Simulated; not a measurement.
# Simulated STM of Au(332), part 3 of 3

Aim: Tersoff-Hamann images and vacuum spectra of Au(332).

Plane-wave DFT, PBE, built-in PAW (the session's first sound run).

So far, work function, upper face (eV): step 2 (relaxing the slab) 5.16.

### Step 3. Band densities for the images (continued)

Level of this step: plane-wave DFT, PBE, built-in PAW; Tersoff-Hamann images.

Band density in the cb plane at fractional x = 0.500, with atoms of Au within 0.2 Å of it.

Ten steps, logarithmic in the rise over the least value, from '0' (0.00 Å⁻³) to '9' (0.11 Å⁻³), each cell a mean:
```
00134566765446788764444443334444433210000000
01235778987434565543344443344444432110000000
01235678987423444333344433356765432100000000
01234566764334444333444433689976532100000000
01234444443334444345565433689877542100000000
01234444433334443467887643567766432100000000
11234454443455543478998754445554321000000000
12334444445678864456776543445544321000000000
12445543336899975444444434455543211000000000
23566776435788764444443334444443210000000000
24677998633455443344443345555443210000000000
24677887633344333344433467876543210000000000
23466765434444334444432579987653210000000000
12234444444444445576543468877643100000000000
00122333444444457898764455555432100000000000
00011234566654456798764444444332211000000000
00001246778875335666544444444444322100000000
00001346779986334444433444444566543210000000
00001245678764334444333444335787765321000000
00011234555543344443445554337898775421000000
00012344454433344434578887435788765321000000
00012344554433444444689987533455554311000000
00112344444445677654578776433444443210000000
00123445544446899875445544334454443210000000
```
Columns run along c (16.0 Å, from fractional 0.25 to 0.87 of the cell), rows up along b (13.5 Å). Atoms in or near the plane, at fractional coordinates: Au at (0.33, 0.55), Au at (0.36, 0.91), Au at (0.40, 0.27), Au at (0.43, 0.64), Au at (0.47, 0.00), Au at (0.51, 0.37), Au at (0.54, 0.73), Au at (0.57, 0.10), Au at (0.62, 0.47), Au at (0.65, 0.82), Au at (0.68, 0.18).

By hand: a state at energy E under a flat barrier decays with κ = 0.512 √(barrier in eV) Å⁻¹. For the window at +0.1 V the mean barrier is 5.18 − (+0.05) = 5.13 eV, so κ = 1.16 Å⁻¹ for states at the zone centre; the fit gives 1.22 Å⁻¹. It is larger, as for states with momentum along the surface, which decay faster.

Over the biases and setpoints the corrugation runs from 1.2 to 1.7 Å.

### Step 4. Varying the input

A run with a changed input: it repeats the earlier run that gave the images with kpoints.mp_grid.grid from [20, 6, 1] to [5, 2, 1]; its output block differs too.

The input, input.yaml:

```yaml
crystal:
  lattice:
    - [2.88499567, 0.0, 0.0]
    - [0.0, 13.53182914, 0.0]
    - [0.0, 0.0, 25.6985892273]
  atoms:
    - { symbol: Au, position: [0.5, 0.54545455, 0.3307574562] }
    - { symbol: Au, position: [0.0, 0.72727273, 0.3476817106] }
    - { symbol: Au, position: [0.5, 0.90909091, 0.3646059649] }
    - { symbol: Au, position: [0.0, 0.09090909, 0.3815302193] }
    - { symbol: Au, position: [0.5, 0.27272727, 0.3984544737] }
    - { symbol: Au, position: [0.0, 0.45454545, 0.4153787281] }
    - { symbol: Au, position: [0.5, 0.63636364, 0.4323029825] }
    - { symbol: Au, position: [0.0, 0.8197474538, 0.4543974026] }
    - { symbol: Au, position: [0.5, 0.0043276036, 0.4716197458] }
    - { symbol: Au, position: [0.0, 0.1907094437, 0.4884923298] }
    - { symbol: Au, position: [0.5, 0.3710906807, 0.5081216893] }
    - { symbol: Au, position: [0.0, 0.5534845416, 0.5216473928] }
    - { symbol: Au, position: [0.5, 0.7335651077, 0.541722079] }
    - { symbol: Au, position: [0.0, 0.916795267, 0.5597206747] }
    - { symbol: Au, position: [0.5, 0.1023954673, 0.5734647816] }
    - { symbol: Au, position: [0.0, 0.2923455749, 0.6013341867] }
    - { symbol: Au, position: [0.5, 0.4719249299, 0.6152849186] }
    - { symbol: Au, position: [0.0, 0.6465940022, 0.6340100294] }
    - { symbol: Au, position: [0.5, 0.8224706634, 0.6508069327] }
    - { symbol: Au, position: [0.0, -0.0016434256, 0.6675692541] }
    - { symbol: Au, position: [0.5, 0.1766536046, 0.6765392112] }
kpoints:
  mp_grid: { grid: [5, 2, 1] }
hamiltonian:
  xc: pbe
scf:
  occupations: { method: fermi_dirac, width: 0.05 }
  convergence: { dr2_threshold: 1.0e-09 }
  n_extra_bands: 39
efield:
  axis: 3
  dipole_correction: true
  ramp_position: 0.97
  ramp_width: 0.06
output:
  band_densities: [{ e_range: [-0.5, 0] }, { e_range: [0, 0.5] }]
  write_potential: true
  write_density: true
  volumetric_format: npy
```

The run is started by

```
$ dft run input.yaml --threads 4 --pin off --max-ram 12288MiB --backend cpu --events-out ev --progress --plain --runs-dir out
```

Numbers of over 12 decimals in the logs are rounded to 6 here.

What it wrote:

```text
[...]
Crystal: 21 atoms, lattice volume = 1003.254 Å³
Basis set: ecut = 420 eV, 19553 PW (Γ)
Bands: 239, of which v1, the nominal top of the filled ones, is band 200 counted from 1 (199 counted from 0)
Symmetry: 2 space group operations
[...]
k-points: 6 of 10
[...]
SCF iter   1: F=—  HF=-276132.180290 eV  |F-HF|=—  |Δ(HF+E_count)|=         —  Δρ=2.94e-3  dr2=6.49e-1  ethr=1.77e-3  p=-0.003 e·Å  D=-4.85e-4 V/Å  ΔV_dip=0.01 eV  dr2_dipole=1.76e-3  V_vac-E_F(+/−)=4.81/4.80 eV  ⟨swp⟩=6.7  Hψ=5672  notcnv=0  defer=95
[...]
SCF iter  12: F=-276132.174944 eV  HF=-276132.174944 eV  |F-HF|=1.11e-9  |Δ(HF+E_count)|=   4.54e-9  Δρ=1.34e-7  dr2=5.31e-10  ethr=1.00e-12  p=-0.010 e·Å  D=-1.85e-3 V/Å  ΔV_dip=0.05 eV  dr2_dipole=6.69e-11  V_vac-E_F(+/−)=5.15/5.11 eV  ⟨swp⟩=14.8  Hψ=5867  notcnv=0
SCF 1 converged in 12 iterations: F = -276132.174944 eV  dr2 = 5.31e-10
[...]
SCF converged after 12 iterations
Free energy (F): -276132.174944 eV
[...]
Internal energy: -276132.086817 eV  (E = F + TS)
E sigma→0 (E₀):  -276132.130881 eV
Entropy (-TS):   -0.088126 eV (-4.196 meV/atom)
Fermi energy:    3.951706 eV
Dipole field:    D = -0.001853 V/Å  (p = -0.010272 e·Å, saw-weighted, corrected)
Work function:   Φ+ = 5.1543 eV   Φ− = 5.1067 eV
[...]
--- Band table (eV; the first three rows and the last of 6) ---
  k-point 0: bands = [... 196 lower, 2.2783, 2.3678, 2.4221, 2.5613, 2.5793, 2.7493, 3.0945, 3.4903, ... 35 higher]
  k-point 1: bands = [... 196 lower, 2.4212, 2.5545, 2.5931, 2.6968, 2.7758, 3.2976, 3.6479, 3.8719, ... 35 higher]
  k-point 2: bands = [... 196 lower, 2.6886, 3.0002, 3.6228, 3.6418, 3.9315, 4.1359, 4.1533, 4.4336, ... 35 higher]
  k-point 5: bands = [... 196 lower, 3.9991, 4.4522, 4.5137, 5.3961, 5.7966, 6.0555, 6.2094, 6.2580, ... 35 higher]
--- Band densities, each state counted as filled ---
  window                                       electrons  max residual (eV)  cut levels
  e_range: [-0.5, 0]                            4.000000             2.4e-6           0
  e_range: [0, 0.5]                             3.800000             2.6e-5           0
```

The job ended after 97 s (4 threads of Arm Neoverse V1, shared host; peak memory 4.6 GiB; 6.4 min of CPU time).

| quantity | this run | earlier run | difference |
| --- | --- | --- | --- |
| work function, upper face (eV) | 5.154 | 5.179 | -0.025 |
| work function, lower face (eV) | 5.107 | 5.132 | -0.025 |
| dipole along the normal (e·Å) | -0.01027 | -0.01022 | -4.9e-5 |
| decay constant at -0.5 V (Å⁻¹) | 1.240 | 1.227 | 0.013 |
| corrugation at -0.5 V, setpoint from 3 Å (Å) | 1.515 | 1.567 | -0.052 |
| decay constant at +0.5 V (Å⁻¹) | 1.174 | 1.184 | -0.0100 |

What moves beyond 0.01 in its unit (for the dipole 0.5 % and 5e-5 e·Å, for corrugations under 0.1 Å a tenth of their size): corrugation at -0.5 V, setpoint from 3 Å (-0.0522 Å), work function, lower face (-0.0251 eV), work function, upper face (-0.0248 eV) and decay constant at -0.5 V (+0.0132 Å⁻¹).

The change shows in the results, which are not taken further.

### Step 5. Varying the input

Another changed input: it repeats the earlier run that gave the images with basis.ecutrho_ratio to 4, scf.mixing.algorithm to broyden and scf.mixing.beta to 0.5; its output block differs too.

input.yaml, as its differences from that of step 4:

```diff
@@ -28,3 +28,3 @@
 kpoints:
-  mp_grid: { grid: [5, 2, 1] }
+  mp_grid: { grid: [20, 6, 1] }
 hamiltonian:
@@ -35,2 +35,3 @@
   n_extra_bands: 39
+  mixing: { algorithm: broyden, beta: 0.5 }
 efield:
@@ -45 +46,3 @@
   volumetric_format: npy
+basis:
+  ecutrho_ratio: 4
```

What it wrote:

```text
[...]
Crystal: 21 atoms, lattice volume = 1003.254 Å³
Basis set: ecut = 420 eV, 19553 PW (Γ)
Bands: 239, of which v1, the nominal top of the filled ones, is band 200 counted from 1 (199 counted from 0)
Symmetry: 2 space group operations
[...]
k-points: 44 of 120 (time reversal used)
[...]
SCF iter   1: F=—  HF=-276132.234872 eV  |F-HF|=—  |Δ(HF+E_count)|=         —  Δρ=2.58e-3  dr2=1.10e0  ethr=1.77e-3  p=-0.003 e·Å  D=-4.85e-4 V/Å  ΔV_dip=0.01 eV  dr2_dipole=3.33e-3  V_vac-E_F(+/−)=4.73/4.71 eV  ⟨swp⟩=6.8  Hψ=41563  notcnv=0  defer=730
[...]
SCF iter  10: F=-276132.194009 eV  HF=-276132.194009 eV  |F-HF|=3.61e-9  |Δ(HF+E_count)|=   1.82e-8  Δρ=2.82e-7  dr2=5.74e-10  ethr=1.00e-12  p=-0.010 e·Å  D=-1.84e-3 V/Å  ΔV_dip=0.05 eV  dr2_dipole=5.00e-13  V_vac-E_F(+/−)=5.18/5.13 eV  ⟨swp⟩=17.2  Hψ=47248  notcnv=0
SCF 1 converged in 10 iterations: F = -276132.194009 eV  dr2 = 5.74e-10
[...]
SCF converged after 10 iterations
Stability not checked: this state was not tested for a lower state beside it, because the mixer in use, unlike msr1, does not test its closes by its own steps (another_mixer; see scf.mixing.algorithm and scf.lower_state_search)
Free energy (F): -276132.194009 eV
[...]
Internal energy: -276132.138707 eV  (E = F + TS)
E sigma→0 (E₀):  -276132.166358 eV
Entropy (-TS):   -0.055302 eV (-2.633 meV/atom)
Fermi energy:    3.972891 eV
Dipole field:    D = -0.001845 V/Å  (p = -0.010227 e·Å, saw-weighted, corrected)
Work function:   Φ+ = 5.1792 eV   Φ− = 5.1318 eV
[...]
--- Band table (eV; the first three rows and the last of 44) ---
  k-point 0: bands = [... 196 lower, 2.2071, 2.2634, 2.3660, 2.5081, 2.5157, 2.7056, 3.0654, 3.4475, ... 35 higher]
  k-point 1: bands = [... 196 lower, 2.2808, 2.3281, 2.5104, 2.5308, 2.6948, 2.8156, 3.0776, 3.2794, ... 35 higher]
  k-point 2: bands = [... 196 lower, 2.3349, 2.4359, 2.4992, 2.6703, 2.8852, 3.1159, 3.1926, 3.4849, ... 35 higher]
  k-point 43: bands = [... 196 lower, 4.7019, 4.7397, 4.7523, 5.4806, 5.5007, 5.7589, 5.7852, 5.7863, ... 35 higher]
--- Band densities, each state counted as filled ---
  window                                       electrons  max residual (eV)  cut levels
  e_range: [-0.5, 0]                            3.116667             3.5e-6           0
  e_range: [0, 0.5]                             3.400000             3.2e-5           0
```

Elapsed: 12 min, on 4 threads; peak memory 11 GiB; 48 min of CPU time.

This step gave:

```
dipole along the normal        : -0.01023 e·Å
step between the vacuum levels : 0.04740 eV
```

Tip height over the top atom over a1 and a2. Constant current at the density 4.442e-05 e/Å^3, sample bias -0.5 V.

Ten even steps from '0' (1.92 Å) to '9' (3.47 Å):
```
88777777777777777778
77777766666666677777
66666666666666666666
55555555555555555555
44444444444444444444
33333333444443333333
33333333333333333333
22222222222222222222
22222222222222222222
22111111111111111112
11111111111111111111
00000000000000000000
00000000000000000000
00000000000000000000
11112222222222222111
44444445555555444444
77777777777777777777
88888888888888888888
99999999999999999999
99999999999999999999
99999999999999999999
99999999999999999999
88888888888888888888
88888888888888888888
```
Columns: a1 from 0 to 0.95; rows upwards: a2 from 0 to 0.958.

Tip height over the top atom over a1 and a2. Constant current at the density 5.843e-05 e/Å^3, sample bias +0.5 V.

Ten even steps from '_' (1.90 Å) to '@' (3.47 Å):
```
%%%%%%%%%%%%##################%%%%%%%%%%
########################################
****************************************
++++++++++++++++++++++++++++++++++++++++
============++++++++++++++++++==========
------==============================----
----------------------------------------
::::::::::::::::::::::::::::::::::::::::
::::::::::::::::::::::::::::::::::::::::
........................................
........................................
________________________________________
________________________________________
________________________________________
..............::::::::::::::............
========================================
**********######################********
%%%%%%%%%%%%%%%%%%%%%%%%%%%%%%%%%%%%%%%%
@@@@@@@@@@@@@@@@@@@@@@@@@@@@@@@@@@@@@@@@
@@@@@@@@@@@@@@@@@@@@@@@@@@@@@@@@@@@@@@@@
@@@@@@@@@@@@@@@@@@@@@@@@@@@@@@@@@@@@@@@@
@@@@@@@@@@@@@@@@@@@@@@@@@@@@@@@@@@@@@@@@
@@@@@@@@@@@@%%%%%%%%%%%%%%%%%%@@@@@@@@@@
%%%%%%%%%%%%%%%%%%%%%%%%%%%%%%%%%%%%%%%%
```
Columns: a1 from 0 to 0.95; rows upwards: a2 from 0 to 0.958.

| quantity | this run | earlier run | difference |
| --- | --- | --- | --- |
| work function, upper face (eV) | 5.179 | 5.179 | 5.3e-6 |
| work function, lower face (eV) | 5.132 | 5.132 | -1.3e-5 |
| dipole along the normal (e·Å) | -0.01023 | -0.01022 | -3.9e-6 |
| decay constant at -0.5 V (Å⁻¹) | 1.227 | 1.227 | -4.7e-6 |
| corrugation at -0.5 V, setpoint from 3 Å (Å) | 1.567 | 1.567 | 8.8e-9 |
| decay constant at +0.5 V (Å⁻¹) | 1.184 | 1.184 | -7.2e-6 |
| corrugation at +0.5 V, setpoint from 3 Å (Å) | 1.589 | 1.589 | 1.7e-6 |

Nothing in the table moves by 0.01 in its unit (for the dipole 0.5 % and 5e-5 e·Å).

### Step 6. Summary of results

* work function: 5.18 eV
* filled states, sample bias -0.1 V, setpoint the mean density at 3 Å: corrugation 1.7 Å, highest over Au
* filled states, sample bias -0.1 V, setpoint the mean density at 5 Å: corrugation 1.5 Å, highest over Au
* filled states, sample bias -0.5 V, setpoint the mean density at 3 Å: corrugation 1.6 Å, highest over Au
* filled states, sample bias -0.5 V, setpoint the mean density at 5 Å: corrugation 1.3 Å, highest over Au
* filled states, sample bias -1 V, setpoint the mean density at 3 Å: corrugation 1.5 Å, highest over Au
* filled states, sample bias -1 V, setpoint the mean density at 5 Å: corrugation 1.3 Å, highest over Au
* empty states, sample bias +0.1 V, setpoint the mean density at 3 Å: corrugation 1.4 Å, highest over Au
* empty states, sample bias +0.1 V, setpoint the mean density at 5 Å: corrugation 1.2 Å, highest 1.0 Å off the nearest upper atom (Au)
* empty states, sample bias +0.5 V, setpoint the mean density at 3 Å: corrugation 1.6 Å, highest over Au
* empty states, sample bias +0.5 V, setpoint the mean density at 5 Å: corrugation 1.3 Å, highest over Au
* empty states, sample bias +1 V, setpoint the mean density at 3 Å: corrugation 1.7 Å, highest over Au
* empty states, sample bias +1 V, setpoint the mean density at 5 Å: corrugation 1.4 Å, highest over Au

What this shows: The bright spots lie over Au in the filled states and over Au or, by bias and height, over a point to the side of Au in the empty states, with corrugations from 1.2 to 1.7 Å. Between 3 and 5 Å the density falls as exp(−2κz) with κ from 1.15 to 1.25 Å⁻¹, so the current drops by a factor of 10 to 12 per ångström. On this stepped face the corrugation is mostly the profile of the step. Windows of 0.1 eV or less hold few states of the mesh, so their images are sensitive to sampling. The Tersoff-Hamann model takes an s-wave tip and leaves out forces between tip and sample. The in-plane cell was held at the value typed in, not relaxed. Spin-orbit coupling is left out, which matters for the bands of elements this heavy.

[Logs are printed without paths, hosts, clocks, repeated set-up lines and the standing remarks that a program may print on its own settings, such as how far it seeks lower states.]

[Hosts, paths, dates, database ids (printed as entryN), source tags and the programs' standing remarks are cut or masked in the printed files.]
